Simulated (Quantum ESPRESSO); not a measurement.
# Energy and gap at +3 % biaxial strain: honeycomb SiC, 1 layer

Method. Quantum ESPRESSO 7.5 driven by ASE, PBE, GBRV ultrasoft, ESM (bc1); atomic heights clamped; cell area 8.304 Å² at zero strain.

```
strain (%)  energy (meV a cell)  gap on the mesh (eV)
        −3               117.10                 2.735
      −1.5                27.71                 2.639
         0                 0.00                 2.548
      +1.5                26.70                 2.421
```

To predict: What are energy and gap at +3 %, and how stiff is the sheet?

By hand: About zero, E'' = (27.71 + 26.70 − 2 × 0.00)/1.5² = 24.18 meV per %² and E' = (26.70 − 27.71)/3 = −0.34 meV per %. With E = A K ε², where K = (C11 + C22)/2 + C12 (C11 + C12 for a hexagonal sheet), K = 24.18 × 10/(2 × 8.304) × 16.02 = 233 N/m. The parabola gives E(+3 %) = 0.00 + 3 × (−0.34) + 4.5 × 24.18 = 107.8 meV. Continuing the last slope, the gap is 2 × 2.421 − 2.548 = 2.294 eV.

What the calculation gave: E = 101.2 meV and the gap 2.287 eV. The parabola misses by +6.6 meV, too high, since bonds soften under tension. The gap's line misses by +0.007 eV.

Caveats: Clamped heights stiffen sheets with several planes. Semilocal gap, no spin-orbit coupling.

Run time: 53 s on 2 MPI ranks of Intel Xeon 6975P-C (Granite Rapids), shared host (Quantum ESPRESSO, whole script of 5 runs, PBE, SiC, k-mesh 12×12×1, cutoff 40 Ry).

[Logs are printed without paths, hosts, clocks, repeated set-up lines and the standing remarks that a program may print on its own settings, such as how far it seeks lower states.]
